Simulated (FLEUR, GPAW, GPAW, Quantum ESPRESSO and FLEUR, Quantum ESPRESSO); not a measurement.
# Cr2O3 (Eskolaite): one magnetic problem, 3 codes

Aim: run the same typed orders of Cr2O3 (Eskolaite) in GPAW, Quantum ESPRESSO and FLEUR, with one cell, functional, mesh and smearing, and see how far moments and energies hang on the program.

Main program and level: GPAW, Quantum ESPRESSO and FLEUR; PBE with U = 3.5 eV on Cr, collinear spins, no spin–orbit coupling, Fermi–Dirac smearing of 0.05 eV.

### Step 1. Set-up

It takes space group R-3c (No. 167, trigonal). Conventional cell: a = 4.957 Å, b = 4.957 Å, c = 13.592 Å, α = 90.00°, β = 90.00°, γ = 120.00°. Nearest to Cr lie 6 O at 1.96 to 2.01 Å. O has 4 Cr at 1.96 to 2.01 Å nearest. Farther neighbours and most contacts between anions are not listed.

### Step 2. GPAW (plane waves, PAW)

Plane waves with the program's own PAW setups, which fix its choice of frozen core and projectors.

order1.py

```python
import json
import numpy as np
from ase import Atoms
from ase.parallel import paropen, parprint
from gpaw import GPAW

atoms = Atoms(['Cr', 'Cr', 'Cr', 'Cr', 'O', 'O', 'O', 'O', 'O', 'O'],
    cell=[[2.4785, 1.43096264, 4.53076667],
         [-2.4785, 1.43096264, 4.53076667],
         [0.0, -2.86192528, 4.53076667]],
    scaled_positions=[[0.34748, 0.34748, 0.34748],
         [0.15252, 0.15252, 0.15252],
         [0.65252, 0.65252, 0.65252],
         [0.84748, 0.84748, 0.84748],
         [0.5558, 0.9442, 0.25],
         [0.25, 0.5558, 0.9442],
         [0.9442, 0.25, 0.5558],
         [0.4442, 0.0558, 0.75],
         [0.75, 0.4442, 0.0558],
         [0.0558, 0.75, 0.4442]],
    pbc=True,
    magmoms=[3.0, 3.0, 3.0, 3.0, 0.0, 0.0, 0.0, 0.0, 0.0, 0.0])
atoms.calc = GPAW(mode={'name': 'pw', 'ecut': 700},
    xc='PBE',
    kpts={'size': (6, 6, 6), 'gamma': True},
    occupations={'name': 'fermi-dirac', 'width': 0.05},
    convergence={'density': 1e-05, 'energy': 1e-05},
    maxiter=200,
    setups={'Cr': ':d,3.5'},
    symmetry={'tolerance': 1e-4},
    txt='order1.txt')
e = atoms.get_potential_energy(force_consistent=True)
res = {'free_energy': e, 'energy_sigma0': atoms.get_potential_energy(), 'fermi_energy': atoms.calc.get_fermi_level()}
res['moments'] = atoms.get_magnetic_moments().tolist()
res['total'] = atoms.get_magnetic_moment()
parprint('site moments (muB):', np.round(res['moments'], 3))
parprint(f"total moment: {res['total']:.3f} muB")
parprint(f'free energy: {e:.6f} eV')
atoms.calc.write('order1.gpw')
n = atoms.calc.get_pseudo_density()
up, down = (atoms.calc.get_pseudo_density(spin=i) for i in (0, 1))
np.savez('grids.npz', density=n, spin=up - down)
with paropen('results.json', 'w') as f:
    json.dump(res, f)
```

Run with:

```sh
OMP_NUM_THREADS=1 mpirun -n 4 gpaw python order1.py > order1.log
```

Numbers of over 12 decimals in the logs are rounded to 6 here.

Output:

```text
site moments (muB): [ 2.884  2.884  2.884  2.884 -0.027 -0.027 -0.027 -0.027 -0.027 -0.027]
total moment: 12.000 muB
free energy: -84.268847 eV

--- order1.txt ---
Input parameters:
  mode=PW(ecut=700),
  convergence={'density': 1e-05, 'energy': 1e-05},
  kpts=MonkhorstPack(size=(6, 6, 6), gamma=True),
  maxiter=200,
  occupations=Occupations(name='fermi-dirac', width=0.05),
  setups={'Cr': ':d,3.5'},
  symmetry=Symmetry(tolerance=0.0001),
  xc=XC(name='PBE')

Diagonalizing LCAO Hamiltonian
Converting LCAO to pw mode

            Cr

          O Cr
                O
         O
               O
        O
            CrO

            Cr

Atoms  # Å, Bohr magnetons
|   | symbol |         x |         y |         z |    initial magnetic moments |
|---|--------|-----------|-----------|-----------|-----------------------------|
| 0 |     Cr |  0.000000 |  0.000000 |  4.723052 | ( 0.0000,  0.0000,  3.0000) |
| 1 |     Cr |  0.000000 | -0.000000 |  2.073098 | ( 0.0000,  0.0000,  3.0000) |
| 2 |     Cr | -0.000000 | -0.000000 |  8.869248 | ( 0.0000,  0.0000,  3.0000) |
| 3 |     Cr | -0.000000 | -0.000000 | 11.519202 | ( 0.0000,  0.0000,  3.0000) |
| 4 |      O | -0.962649 |  1.430963 |  7.928842 | ( 0.0000,  0.0000,  0.0000) |
| 5 |      O | -0.757925 | -1.549160 |  7.928842 | ( 0.0000,  0.0000,  0.0000) |
| 6 |      O |  1.720575 |  0.118198 |  7.928842 | ( 0.0000,  0.0000,  0.0000) |
| 7 |      O |  0.962649 | -1.430963 |  5.663458 | ( 0.0000,  0.0000,  0.0000) |
| 8 |      O |  0.757925 |  1.549160 |  5.663458 | ( 0.0000,  0.0000,  0.0000) |
[...]
Free energy:     -84.268847
  Extrapolated:    -84.268847

dipole moment: (-0.000000, 0.000000, 0.000305)  # |e|*Ang

Total magnetic moment: (0.000000, 0.000000, 12.000000)

Local magnetic moments
|        x |        y |         z |
|----------|----------|-----------|
| 0.000000 | 0.000000 |  2.883854 |  # Cr   0
| 0.000000 | 0.000000 |  2.883857 |  # Cr   1
| 0.000000 | 0.000000 |  2.883854 |  # Cr   2
| 0.000000 | 0.000000 |  2.883857 |  # Cr   3
| 0.000000 | 0.000000 | -0.026736 |  # O    4
| 0.000000 | 0.000000 | -0.026736 |  # O    5
| 0.000000 | 0.000000 | -0.026736 |  # O    6
| 0.000000 | 0.000000 | -0.026736 |  # O    7
| 0.000000 | 0.000000 | -0.026736 |  # O    8
| 0.000000 | 0.000000 | -0.026736 |  # O    9

Fermi level: 7.747
Eigenvalues  # (at kpt = [0.000, 0.000, 0.000])
| band index |      eig [eV] | occ [0-1] |      eig [eV] | occ [0-1] |
|------------|---------------|-----------|---------------|-----------|
|          0 |       -12.081 |     1.000 |       -12.036 |     1.000 |
|        ... |               |           |               |           |
|         22 |         4.021 |     1.000 |         5.656 |     1.000 |
|         23 |         4.381 |     1.000 |         5.713 |     1.000 |
|         24 |         4.392 |     1.000 |        10.573 |     0.000 |
|         25 |         4.606 |     1.000 |        11.023 |     0.000 |
[...]
|         35 |         6.347 |     1.000 |        12.661 |     0.000 |
|         36 |         9.922 |     0.000 |        12.706 |     0.000 |
|         37 |         9.928 |     0.000 |        12.709 |     0.000 |
|        ... |               |           |               |           |
|         47 |        17.164 |     0.000 |        19.394 |     0.000 |

Gap: 3.361 eV
Transition (v -> c):
  (s=0, k=29, n=35, [0.50, 0.17, 0.17]) -> (s=0, k=36, n=36, [0.50, 0.50, 0.00])
Direct/indirect transitions are different
Direct gap: 3.405 eV
Transition at: (s=0, k=20, n=35, [0.33, 0.33, 0.00])

[key lines of the parts left out:]
Converged in 16 steps
```

Spin moment in the augmentation sphere by atom:

```tsv
atom	spin moment in the augmentation sphere (μB)
Cr1	2.88
Cr2	2.88
Cr3	2.88
Cr4	2.88
O5	-0.03
O6	-0.03
O7	-0.03
O8	-0.03
O9	-0.03
O10	-0.03
```

The run ends ferromagnetic, with a net moment of 12 μB a cell.

### Step 3. Parallel start in Quantum ESPRESSO

Plane waves with published pseudopotentials, named in the input.

pw.in

```
&CONTROL
  calculation = 'scf'
  prefix = 'pwscf'
  outdir = './tmp'
  pseudo_dir = './pseudo'
  disk_io = 'nowf'
/
&SYSTEM
  ibrav = 0
  celldm(1) = 8
  nat = 10
  ntyp = 2
  ecutwfc = 40
  ecutrho = 280
  nbnd = 66
  occupations = 'smearing'
  smearing = 'fd'
  degauss = 0.00367493
  nspin = 2
  starting_magnetization(1) = 0.2143
  starting_magnetization(2) = 0
/
&ELECTRONS
  conv_thr = 2d-08
  electron_maxstep = 150
  mixing_beta = 0.3
/
ATOMIC_SPECIES
Cr     51.9961 cr_pbe_v1.5.uspp.F.UPF
O      15.9990 o_pbe_v1.2.uspp.F.UPF
CELL_PARAMETERS alat
   0.5854607749856    0.3380159360411    1.0702385168308
  -0.5854607749856    0.3380159360411    1.0702385168308
   0.0000000000000   -0.6760318720822    1.0702385168308
ATOMIC_POSITIONS crystal
Cr      0.3474800000    0.3474800000    0.3474800000
Cr      0.1525200000    0.1525200000    0.1525200000
Cr      0.6525200000    0.6525200000    0.6525200000
Cr      0.8474800000    0.8474800000    0.8474800000
O       0.5558000000    0.9442000000    0.2500000000
O       0.2500000000    0.5558000000    0.9442000000
O       0.9442000000    0.2500000000    0.5558000000
O       0.4442000000    0.0558000000    0.7500000000
O       0.7500000000    0.4442000000    0.0558000000
O       0.0558000000    0.7500000000    0.4442000000
K_POINTS automatic
6 6 6 0 0 0
HUBBARD {ortho-atomic}
U Cr-3d 3.5000
```

Run with:

```sh
OMP_NUM_THREADS=1 mpirun -n 4 pw.x -nk 4 -in pw.in > pw.out
```

Output:

```text
Program PWSCF v.7.5 starts
     [... lines left out ...]
     number of atoms/cell      =           10
     [... lines left out ...]
     number of electrons       =        92.00
     number of Kohn-Sham states=           66
     kinetic-energy cutoff     =      40.0000  Ry
     charge density cutoff     =     280.0000  Ry
     scf convergence threshold =      2.0E-08
     [... lines left out ...]
     12 Sym. Ops., with inversion, found ( 6 have fractional translation)
     [... lines left out ...]
     number of k points=    32  Fermi-Dirac smearing, width (Ry)=  0.0037
     [... lines left out ...]
     iteration # 12     ecut=    40.00 Ry     beta= 0.30
     [... lines left out ...]
     Magnetic moment per site  (integrated on atomic sphere of radius R)
     atom   1 (R=0.191)  charge= 10.8487  magn=  2.4974
     atom   2 (R=0.191)  charge= 10.8487  magn=  2.4974
     atom   3 (R=0.191)  charge= 10.8487  magn=  2.4974
     atom   4 (R=0.191)  charge= 10.8487  magn=  2.4974
     atom   5 (R=0.191)  charge=  5.4946  magn= -0.0388
     atom   6 (R=0.191)  charge=  5.4946  magn= -0.0388
     atom   7 (R=0.191)  charge=  5.4946  magn= -0.0388
     atom   8 (R=0.191)  charge=  5.4946  magn= -0.0388
     atom   9 (R=0.191)  charge=  5.4946  magn= -0.0388
     atom  10 (R=0.191)  charge=  5.4946  magn= -0.0388
     [... lines left out ...]
     Tr[ns(  1)] (up, down, total) =   3.59433  0.54367  4.13801
     [... lines left out ...]
     Tr[ns(  2)] (up, down, total) =   3.59433  0.54367  4.13801
     [... lines left out ...]
     Tr[ns(  3)] (up, down, total) =   3.59433  0.54367  4.13801
     [... lines left out ...]
     Tr[ns(  4)] (up, down, total) =   3.59433  0.54367  4.13801
     [... lines left out ...]
     the Fermi energy is    12.8876 ev
!    total energy              =    -895.79977862 Ry
     estimated scf accuracy    <       0.00000002 Ry
     smearing contrib. (-TS)   =      -0.00000000 Ry
     [... lines left out ...]
     total magnetization       =    12.00 Bohr mag/cell
     absolute magnetization    =    12.62 Bohr mag/cell
     convergence has been achieved in  12 iterations
   JOB DONE.
```

Elapsed: 79 s, on 4 MPI ranks of Intel Xeon Platinum 8488C (Sapphire Rapids), shared host; peak memory 0.75 GiB.

Spin moment in the atom's sphere by atom:

```tsv
atom	spin moment in the atom's sphere (μB)
Cr1	2.50
Cr2	2.50
Cr3	2.50
Cr4	2.50
O5	-0.04
O6	-0.04
O7	-0.04
O8	-0.04
O9	-0.04
O10	-0.04
```

The run ends ferromagnetic, with a net moment of 12 μB a cell, as in GPAW.

(Continued in part 2 of 2.)

[Logs and program files are shortened in this print: banners, set-up blocks, solver, clock and traceback lines can be left out without a mark of their own.]

[Logs are printed without paths, hosts, clocks, repeated set-up lines and the standing remarks that a program may print on its own settings, such as how far it seeks lower states.]

[Hosts, paths, dates, database ids (printed as entryN), source tags and the programs' standing remarks are cut or masked in the printed files.]

[Where a cell is said to come from a database of computed structures, the database is the Materials Project.]
